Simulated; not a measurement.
# NaCl (001) on BaMoO3(001): work function and capacitance, part 2 of 5

Aim: how a film of NaCl (001) changes the work function of BaMoO3(001), and how thick it looks to a field.

Plane-wave DFT, PBE, built-in PAW.

So far, work function, upper face (eV): step 2 (the bare metal) 3.25.

## Step 3: Film on the metal, relaxed, 17 atoms, units 1

System of this step: 1 unit of NaCl (001) on BaMoO3(001). The cell holds 17 atoms: 3 Ba, 9 O, 3 Mo, 1 Na and 1 Cl. Cell: a = 3.988 Å, b = 3.988 Å, c = 30.893 Å, α = 90.0°, β = 90.0°, γ = 90.0°. Regions: metal, 15 atoms (3 Ba, 9 O and 3 Mo); film, 2 atoms (1 Na and 1 Cl). Vacuum lies along c.

The structure is relaxed first, because levels and dipoles at a surface follow the positions of the outer atoms.

The input, input.yaml:

```yaml
crystal:
  lattice:
    - [3.98808225, 0.0, 0.0]
    - [0.0, 3.98808225, 0.0]
    - [0.0, 0.0, 30.8930510267]
  atoms:
    - { symbol: Ba, position: [0.0, 0.0, 0.2913276514] }
    - { symbol: O, position: [0.5, 0.5, 0.2913276514] }
    - { symbol: Mo, position: [0.5, 0.5, 0.3573946191] }
    - { symbol: O, position: [0.0, 0.5, 0.3573946191] }
    - { symbol: O, position: [0.5, 0.0, 0.3573946191] }
    - { symbol: Ba, position: [0.0, 0.0, 0.4234615869] }
    - { symbol: O, position: [0.5, 0.5, 0.4234615869] }
    - { symbol: Mo, position: [0.5, 0.5, 0.4895285546] }
    - { symbol: O, position: [0.0, 0.5, 0.4895285546] }
    - { symbol: O, position: [0.5, 0.0, 0.4895285546] }
    - { symbol: Ba, position: [0.0, 0.0, 0.5555955223] }
    - { symbol: O, position: [0.5, 0.5, 0.5555955223] }
    - { symbol: Mo, position: [0.5, 0.5, 0.6216624901] }
    - { symbol: O, position: [0.0, 0.5, 0.6216624901] }
    - { symbol: O, position: [0.5, 0.0, 0.6216624901] }
    - { symbol: Na, position: [0.0, 0.0, 0.7086723486] }
    - { symbol: Cl, position: [0.5, 0.5, 0.7086723486] }
kpoints:
  mp_grid: { grid: [8, 8, 1] }
hamiltonian:
  xc: pbe
scf:
  occupations: { method: fermi_dirac, width: 0.1 }
  convergence: { dr2_threshold: 1.0e-09 }
efield:
  axis: 3
  dipole_correction: true
  ramp_position: 0.97
  ramp_width: 0.06
relax:
  f_tol: 0.01
  max_steps: 90
  constraints: [{ sites: [0, 1, 2, 3, 4, 5, 6] }]
output:
  write_potential: true
  write_density: true
  volumetric_format: npy
```

The run is started by

```console
$ dft run input.yaml --threads 4 --pin off --max-ram 12288MiB --backend cpu --events-out ev --progress --plain --runs-dir out
```

Numbers of over 12 decimals in the logs are rounded to 6 here.

Output:

```text
[...]
Crystal: 17 atoms, lattice volume = 491.348 Å³
Basis set: ecut = 420 eV, 9655 PW (Γ), exchange–correlation on 54×54×432 points (8 copies of the dense FFT grid, shifted against one another)
Bands: 88, of which v1, the nominal top of the filled ones, is band 71 counted from 1 (70 counted from 0)
Symmetry: 8 space group operations
[...]
k-points: 15 of 64
[...]
SCF iter   1: F=—  HF=-40404.962390 eV  |F-HF|=—  |Δ(HF+E_count)|=         —  Δρ=3.32e-3  dr2=4.63e-1  ethr=1.77e-3  p=-0.042 e·Å  D=-1.55e-2 V/Å  ΔV_dip=0.48 eV  dr2_dipole=3.84e-1  V_vac-E_F(+/−)=1.88/1.40 eV  ⟨swp⟩=11.1  Hψ=6880  notcnv=0  defer=5
[...]
SCF iter  13: F=-40404.951915 eV  HF=-40404.951915 eV  |F-HF|=2.26e-10  |Δ(HF+E_count)|=   1.19e-9  Δρ=1.60e-7  dr2=1.95e-10  ethr=1.00e-12  p=0.014 e·Å  D=5.23e-3 V/Å  ΔV_dip=-0.16 eV  dr2_dipole=6.77e-11  V_vac-E_F(+/−)=1.54/1.70 eV  ⟨swp⟩=6.6  Hψ=9032  notcnv=0
[...]
SCF 1 converged in 13 iterations: F = -40404.951915 eV  dr2 = 1.95e-10
[...]
relax step   1: F+E_penalty+E_count = -40404.95191477 eV  Δ(F+E_penalty+E_count) = +0.000e0 eV  max|allowed force component| = 9.725e-1 eV/Å  Δτ_max = 0.0000 Å  (13 SCF iters, accepted)
[...]
SCF iter  11: F=-40405.085766 eV  HF=-40405.085766 eV  |F-HF|=7.28e-10  |Δ(HF+E_count)|=   3.51e-9  Δρ=2.03e-7  dr2=4.14e-10  ethr=1.00e-12  p=-0.057 e·Å  D=-2.10e-2 V/Å  ΔV_dip=0.65 eV  dr2_dipole=4.50e-11  V_vac-E_F(+/−)=2.34/1.69 eV  ⟨swp⟩=8.7  Hψ=8545  notcnv=0
[...]
SCF 2 converged in 11 iterations: F = -40405.085766 eV  dr2 = 4.14e-10
relax step   2: F+E_penalty+E_count = -40405.08576599 eV  Δ(F+E_penalty+E_count) = -1.339e-1 eV  max|allowed force component| = 5.529e-1 eV/Å  Δτ_max = 0.1950 Å  (11 SCF iters, accepted)
[...]
SCF iter  11: F=-40405.184910 eV  HF=-40405.184910 eV  |F-HF|=6.55e-11  |Δ(HF+E_count)|=  1.09e-10  Δρ=9.50e-8  dr2=2.26e-10  ethr=1.00e-12  p=-0.118 e·Å  D=-4.36e-2 V/Å  ΔV_dip=1.35 eV  dr2_dipole=8.14e-11  V_vac-E_F(+/−)=3.04/1.69 eV  ⟨swp⟩=8.1  Hψ=8087  notcnv=0
[...]
SCF 3 converged in 11 iterations: F = -40405.184910 eV  dr2 = 2.26e-10
relax step   3: F+E_penalty+E_count = -40405.18491022 eV  Δ(F+E_penalty+E_count) = -9.914e-2 eV  max|allowed force component| = 3.529e-1 eV/Å  Δτ_max = 0.1978 Å  (11 SCF iters, accepted)
[...]
relax step   4: F+E_penalty+E_count = -40405.24880792 eV  Δ(F+E_penalty+E_count) = -6.390e-2 eV  max|allowed force component| = 2.207e-1 eV/Å  Δτ_max = 0.1913 Å  (10 SCF iters, accepted)
[...]
relax step   5: F+E_penalty+E_count = -40405.27166573 eV  Δ(F+E_penalty+E_count) = -2.286e-2 eV  max|allowed force component| = 1.004e-1 eV/Å  Δτ_max = 0.1948 Å  (11 SCF iters, accepted)
[...]
relax step   6: F+E_penalty+E_count = -40405.27494953 eV  Δ(F+E_penalty+E_count) = -3.284e-3 eV  max|allowed force component| = 3.839e-2 eV/Å  Δτ_max = 0.0428 Å  (10 SCF iters, accepted)
[...]
relax step   7: F+E_penalty+E_count = -40405.27506975 eV  Δ(F+E_penalty+E_count) = -1.202e-4 eV  max|allowed force component| = 1.098e-2 eV/Å  Δτ_max = 0.0058 Å  (9 SCF iters, accepted)
SCF iter   1: F=—  HF=-40405.272395 eV  |F-HF|=—  |Δ(HF+E_count)|=         —  Δρ=3.43e-5  dr2=1.25e-5  ethr=6.92e-8  p=-0.183 e·Å  D=-6.73e-2 V/Å  ΔV_dip=2.08 eV  dr2_dipole=1.49e-6  V_vac-E_F(+/−)=3.77/1.69 eV  ⟨swp⟩=2.4  Hψ=2640  notcnv=0  defer=26
[...]
SCF iter   6: F=-40405.275073 eV  HF=-40405.275073 eV  |F-HF|=5.09e-11  |Δ(HF+E_count)|=  9.46e-11  Δρ=1.51e-7  dr2=1.66e-10  ethr=1.00e-12  p=-0.183 e·Å  D=-6.73e-2 V/Å  ΔV_dip=2.08 eV  dr2_dipole=5.99e-11  V_vac-E_F(+/−)=3.77/1.69 eV  ⟨swp⟩=8.1  Hψ=8521  notcnv=0
[...]
SCF 8 converged in 6 iterations: F = -40405.275073 eV  dr2 = 1.66e-10
relax step   8: F+E_penalty+E_count = -40405.27507298 eV  Δ(F+E_penalty+E_count) = -3.225e-6 eV  max|allowed force component| = 3.286e-3 eV/Å  Δτ_max = 0.0005 Å  (6 SCF iters, accepted)
NSCF: frozen V_eff on 15 k-points
[...]
SCF converged after 6 iterations
Free energy (F): -40405.275073 eV
[...]
Internal energy: -40405.085676 eV  (E = F + TS)
E sigma→0 (E₀):  -40405.180374 eV
Entropy (-TS):   -0.189397 eV (-11.141 meV/atom)
Fermi energy:    4.862460 eV
Dipole field:    D = -0.067258 V/Å  (p = -0.182630 e·Å, saw-weighted, corrected)
Work function:   Φ+ = 3.7656 eV   Φ− = 1.6871 eV
[...]
--- Forces (eV/Å), atoms counted from 1 ---
  atom   1  Ba     0.00000000    -0.00000000     0.20004156
  atom   2  O     -0.00000000     0.00000000    -0.07068639
  atom   3  Mo    -0.00000000    -0.00000000    -0.16793623
  atom   4  O     -0.00000000    -0.00000000    -0.20368637
  atom   5  O     -0.00000000     0.00000000    -0.20368637
  atom   6  Ba     0.00000000     0.00000000     0.09697810
  atom   7  O      0.00000000     0.00000000     0.34749351
  atom   8  Mo     0.00000000     0.00000000     0.00328570
  atom   9  O      0.00000000     0.00000000    -0.00060200
  atom  10  O     -0.00000000    -0.00000000    -0.00060200
  atom  11  Ba     0.00000000    -0.00000000     0.00016542
  atom  12  O     -0.00000000     0.00000000    -0.00107203
  atom  13  Mo     0.00000000    -0.00000000     0.00118048
  atom  14  O      0.00000000    -0.00000000    -0.00044438
  atom  15  O     -0.00000000    -0.00000000    -0.00044438
  atom  16  Na     0.00000000    -0.00000000     0.00015994
  atom  17  Cl    -0.00000000     0.00000000    -0.00003196
  max |Σ_I F_I| component: 1.13e-4 eV/Å
--- Band table (eV; the first three rows and the last of 15) ---
  k-point 0: bands = [... 67 lower, 1.4560, 3.0228, 3.1007, 3.3745, 3.4015, 3.4015, 4.2848, 4.2848, ... 13 higher]
  k-point 1: bands = [... 67 lower, 1.5148, 3.3957, 3.5016, 3.5545, 3.7336, 3.8356, 4.2976, 4.4165, ... 13 higher]
  k-point 2: bands = [... 67 lower, 1.5298, 3.4481, 4.2883, 4.4138, 4.4979, 4.5281, 4.7324, 4.9116, ... 13 higher]
  k-point 14: bands = [... 67 lower, 1.9581, 5.7858, 5.7858, 6.0955, 6.0955, 6.3991, 6.3991, 6.4316, ... 13 higher]
--- Relaxed structure (8 steps of the walk, 8 accepted, 0 SCFs on fresh bases) ---
  F+E_penalty+E_count = -40405.27507298 eV   max|allowed force component| = 3.286e-3 eV/Å
  atoms:
    - { symbol: Ba, position: [0.0, 0.0, 0.291328] }
    - { symbol: O, position: [0.5, 0.5, 0.291328] }
    - { symbol: Mo, position: [0.5, 0.5, 0.357395] }
    - { symbol: O, position: [0.0, 0.5, 0.357395] }
    - { symbol: O, position: [0.5, 0.0, 0.357395] }
    - { symbol: Ba, position: [0.0, 0.0, 0.423462] }
    - { symbol: O, position: [0.5, 0.5, 0.423462] }
    - { symbol: Mo, position: [0.5, 0.5, 0.489102] }
    - { symbol: O, position: [-3.702267260130195e-19, 0.5, 0.489283] }
    - { symbol: O, position: [0.5, 0.0, 0.489283] }
    - { symbol: Ba, position: [2.0115629223641212e-18, 0, 0.556932] }
    - { symbol: O, position: [0.5, 0.5, 0.555168] }
    - { symbol: Mo, position: [0.5, 0.5, 0.621249] }
    - { symbol: O, position: [1.2798550382661415e-18, 0.5, 0.622513] }
    - { symbol: O, position: [0.5, 0, 0.622513] }
    - { symbol: Na, position: [-3.941205233882162e-17, 0.0, 0.682485] }
    - { symbol: Cl, position: [0.5, 0.5, 0.704240] }
```

Run time: 3.1 min. Hardware: 4 threads of Arm Neoverse V1, shared host; peak memory 1.5 GiB.

Step by step:

```csv
step,energy less that of the first step (eV),largest force component (eV/Å)
1,0.0000,0.9725
2,-0.1339,0.5529
3,-0.2330,0.3529
4,-0.2969,0.2207
5,-0.3198,0.1004
6,-0.3230,0.0384
7,-0.3232,0.0110
8,-0.3232,0.0033
```

The run keeps the 8 symmetry operations that it works with, so distortions that break them were not tested.

The atoms that moved most (Å):

```csv
atom,dx,dy,dz,length
Na16,0.000,0.000,-0.809,0.809
Cl17,0.000,0.000,-0.137,0.137
Ba11,0.000,0.000,0.041,0.041
O15,0.000,0.000,0.026,0.026
O14,0.000,0.000,0.026,0.026
O12,0.000,0.000,-0.013,0.013
Mo8,0.000,0.000,-0.013,0.013
Mo13,0.000,0.000,-0.013,0.013
```

Numbers from this step:

| Property | Result |
| --- | --- |
| energy at zero smearing | -40405.1804 eV |
| work function, upper face | 3.766 eV |
| work function, lower face | 1.687 eV |
| dipole along the normal | -0.1826 e·Å |
| step between the vacuum levels | 2.078 eV |

Running mean over 4.082 and then 2.82 Å of the planar mean; the ramp of the sawtooth is left out. Table of electron's electrostatic potential energy less the Fermi level by z:

```csv
z (Å),electron's electrostatic potential energy less the Fermi level (eV)
3.5,1.63
4.0,1.57
4.5,1.50
5.0,1.35
5.5,1.02
6.0,0.410
6.5,-0.409
7.0,-1.32
7.5,-2.40
8.0,-3.73
8.5,-5.09
9.0,-6.22
9.5,-7.19
10.0,-8.04
10.5,-8.61
11.0,-8.82
11.5,-8.86
12.0,-8.87
12.5,-8.86
13.0,-8.84
13.5,-8.82
14.0,-8.78
14.5,-8.75
15.0,-8.72
15.5,-8.70
16.0,-8.68
16.5,-8.67
17.0,-8.63
17.5,-8.52
18.0,-8.29
18.5,-7.98
19.0,-7.64
19.5,-7.20
20.0,-6.46
20.5,-5.42
21.0,-4.28
21.5,-3.11
22.0,-1.81
22.5,-0.468
23.0,0.671
23.5,1.56
24.0,2.33
24.5,2.98
25.0,3.44
25.5,3.67
26.0,3.75
26.5,3.76
27.0,3.76
27.5,3.75
```

The relaxation took 8 steps and lowered the energy by 0.32 eV; the largest force on the free atoms ends at 0.0033 eV/Å.

The work function is now 3.77 eV, +0.51 eV from the bare metal.

## Step 4: Atoms held, 17 atoms, units 1, field 0.1 V/Å

A sawtooth potential applies the field, turning back in the middle of the vacuum. With the dipole correction the typed value is the field outside the slab. The induced dipole is small, so the SCF threshold is tight.

The input, input.yaml:

```yaml
crystal:
  lattice:
    - [3.98808225, 0.0, 0.0]
    - [0.0, 3.98808225, 0.0]
    - [0.0, 0.0, 30.8930510267]
  atoms:
    - { symbol: Ba, position: [0.0, 0.0, 0.2913276514] }
    - { symbol: O, position: [0.5, 0.5, 0.2913276514] }
    - { symbol: Mo, position: [0.5, 0.5, 0.3573946191] }
    - { symbol: O, position: [0.0, 0.5, 0.3573946191] }
    - { symbol: O, position: [0.5, 0.0, 0.3573946191] }
    - { symbol: Ba, position: [0.0, 0.0, 0.4234615869] }
    - { symbol: O, position: [0.5, 0.5, 0.4234615869] }
    - { symbol: Mo, position: [0.5, 0.5, 0.4891016072] }
    - { symbol: O, position: [0.0, 0.5, 0.4892825616] }
    - { symbol: O, position: [0.5, 0.0, 0.4892825616] }
    - { symbol: Ba, position: [0.0, 0.0, 0.5569320829] }
    - { symbol: O, position: [0.5, 0.5, 0.5551683231] }
    - { symbol: Mo, position: [0.5, 0.5, 0.6212486683] }
    - { symbol: O, position: [0.0, 0.5, 0.6225128755] }
    - { symbol: O, position: [0.5, 0.0, 0.6225128755] }
    - { symbol: Na, position: [0.0, 0.0, 0.6824854494] }
    - { symbol: Cl, position: [0.5, 0.5, 0.7042403292] }
kpoints:
  mp_grid: { grid: [8, 8, 1] }
hamiltonian:
  xc: pbe
scf:
  occupations: { method: fermi_dirac, width: 0.1 }
  convergence: { dr2_threshold: 1.0e-10 }
efield:
  axis: 3
  dipole_correction: true
  ramp_position: 0.97
  ramp_width: 0.06
  amplitude: 0.1
output:
  write_potential: true
  write_density: true
  volumetric_format: npy
```

Output:

```text
[...]
Crystal: 17 atoms, lattice volume = 491.348 Å³
Basis set: ecut = 420 eV, 9655 PW (Γ)
Bands: 88, of which v1, the nominal top of the filled ones, is band 71 counted from 1 (70 counted from 0)
Symmetry: 8 space group operations
[...]
k-points: 15 of 64
[...]
SCF iter   1: F=—  HF=-40428.343179 eV  |F-HF|=—  |Δ(HF+E_count)|=         —  Δρ=1.20e-1  dr2=1.04e2  ethr=3.10e-3  p=0.139 e·Å  D=5.10e-2 V/Å  ΔV_dip=-1.58 eV  dr2_dipole=5.48e0  V_vac-E_F(+/−)=6.45/5.18 eV  ⟨swp⟩=12.6  Hψ=7722  notcnv=0
[...]
SCF iter  23: F=-40405.263200 eV  HF=-40405.263200 eV  |F-HF|=1.60e-10  |Δ(HF+E_count)|=  1.24e-10  Δρ=4.71e-8  dr2=2.17e-11  ethr=1.00e-12  p=-0.021 e·Å  D=-7.70e-3 V/Å  ΔV_dip=0.24 eV  dr2_dipole=3.68e-13  V_vac-E_F(+/−)=4.50/1.42 eV  ⟨swp⟩=20.3  Hψ=6518  notcnv=0
[...]
SCF 1 converged in 23 iterations: F = -40405.263200 eV  dr2 = 2.17e-11
[...]
SCF converged after 23 iterations
Free energy (F): -40405.263200 eV
[...]
Internal energy: -40405.072656 eV  (E = F + TS)
E sigma→0 (E₀):  -40405.167928 eV
Entropy (-TS):   -0.190544 eV (-11.208 meV/atom)
Fermi energy:    4.740122 eV
Dipole field:    D = -0.007698 V/Å  (p = -0.020903 e·Å, saw-weighted, corrected)
Work function:   not extracted (applied field tilts the vacuum); planar V_es + V_field profile in the machine report
[...]
--- Band table (eV; the first three rows and the last of 15) ---
  k-point 0: bands = [... 67 lower, 1.3433, 2.9016, 2.9796, 3.2528, 3.2839, 3.2839, 4.1676, 4.1676, ... 13 higher]
  k-point 1: bands = [... 67 lower, 1.4048, 3.2773, 3.3810, 3.4335, 3.6151, 3.7144, 4.1802, 4.2991, ... 13 higher]
  k-point 2: bands = [... 67 lower, 1.4192, 3.3301, 4.1703, 4.2930, 4.3773, 4.4087, 4.6114, 4.7938, ... 13 higher]
  k-point 14: bands = [... 67 lower, 1.8411, 5.6655, 5.6655, 5.9763, 5.9763, 6.2801, 6.2801, 6.3113, ... 13 higher]
```

Elapsed: 66 s, on 4 threads; peak memory 1.6 GiB.

Reading the cycles: dr2 is the Hartree energy of the density residual (eV), the measure of convergence; HF is the Harris–Foulkes estimate of the energy, which meets the free energy F at convergence.

This step gave:

```
energy at zero smearing : -40405.1679 eV
dipole along the normal : -0.02090 e·Å
```

The dipole is -0.0209 e·Å.

## Step 5: Atoms held, 17 atoms, units 1, field -0.1 V/Å

Changes to input.yaml since step 4:

```diff
@@ -35,3 +35,3 @@
   ramp_width: 0.06
-  amplitude: 0.1
+  amplitude: -0.1
 output:
```

Output:

```text
[...]
Crystal: 17 atoms, lattice volume = 491.348 Å³
Basis set: ecut = 420 eV, 9655 PW (Γ)
Bands: 88, of which v1, the nominal top of the filled ones, is band 71 counted from 1 (70 counted from 0)
Symmetry: 8 space group operations
[...]
k-points: 15 of 64
[...]
SCF iter   1: F=—  HF=-40428.382277 eV  |F-HF|=—  |Δ(HF+E_count)|=         —  Δρ=1.20e-1  dr2=1.05e2  ethr=3.10e-3  p=-0.139 e·Å  D=-5.11e-2 V/Å  ΔV_dip=1.58 eV  dr2_dipole=5.92e0  V_vac-E_F(+/−)=5.09/6.35 eV  ⟨swp⟩=13.0  Hψ=7989  notcnv=0
[...]
SCF iter  40: F=-40405.299577 eV  HF=-40405.299577 eV  |F-HF|=9.46e-11  |Δ(HF+E_count)|=  8.00e-11  Δρ=1.28e-8  dr2=1.91e-11  ethr=1.00e-12  p=-0.341 e·Å  D=-1.26e-1 V/Å  ΔV_dip=3.89 eV  dr2_dipole=1.51e-11  V_vac-E_F(+/−)=2.98/1.93 eV  ⟨swp⟩=18.1  Hψ=6388  notcnv=0
[...]
SCF 1 converged in 40 iterations: F = -40405.299577 eV  dr2 = 1.91e-11
[...]
SCF converged after 40 iterations
Free energy (F): -40405.299577 eV
[...]
Internal energy: -40405.111740 eV  (E = F + TS)
E sigma→0 (E₀):  -40405.205659 eV
Entropy (-TS):   -0.187837 eV (-11.049 meV/atom)
Fermi energy:    4.980842 eV
Dipole field:    D = -0.125762 V/Å  (p = -0.341489 e·Å, saw-weighted, corrected)
Work function:   not extracted (applied field tilts the vacuum); planar V_es + V_field profile in the machine report
[...]
--- Band table (eV; the first three rows and the last of 15) ---
  k-point 0: bands = [... 67 lower, 1.5636, 3.1400, 3.2179, 3.4924, 3.5149, 3.5149, 4.3978, 4.3978, ... 13 higher]
  k-point 1: bands = [... 67 lower, 1.6193, 3.5098, 3.6182, 3.6714, 3.8479, 3.9529, 4.4107, 4.5296, ... 13 higher]
  k-point 2: bands = [... 67 lower, 1.6347, 3.5620, 4.4022, 4.5306, 4.6144, 4.6433, 4.8494, 5.0252, ... 13 higher]
  k-point 14: bands = [... 67 lower, 2.0707, 5.9020, 5.9020, 6.2105, 6.2105, 6.5140, 6.5140, 6.5479, ... 13 higher]
```

It took 1.7 min on 4 threads; peak memory 1.6 GiB; 6.5 min of CPU time.

This step gave:

```
energy at zero smearing : -40405.2057 eV
dipole along the normal : -0.3415 e·Å
```

The dipole is -0.341 e·Å.

(Continued in part 3 of 5.)

[Logs are printed without paths, hosts, clocks, repeated set-up lines and the standing remarks that a program may print on its own settings, such as how far it seeks lower states.]

[Hosts, paths, dates, database ids (printed as entryN), source tags and the programs' standing remarks are cut or masked in the printed files.]

[Maps of the electrostatic potential energy from the program leave out the sawtooth potential of an applied field or a dipole correction, so their vacuum need not be flat; planar profiles and work functions include it.]
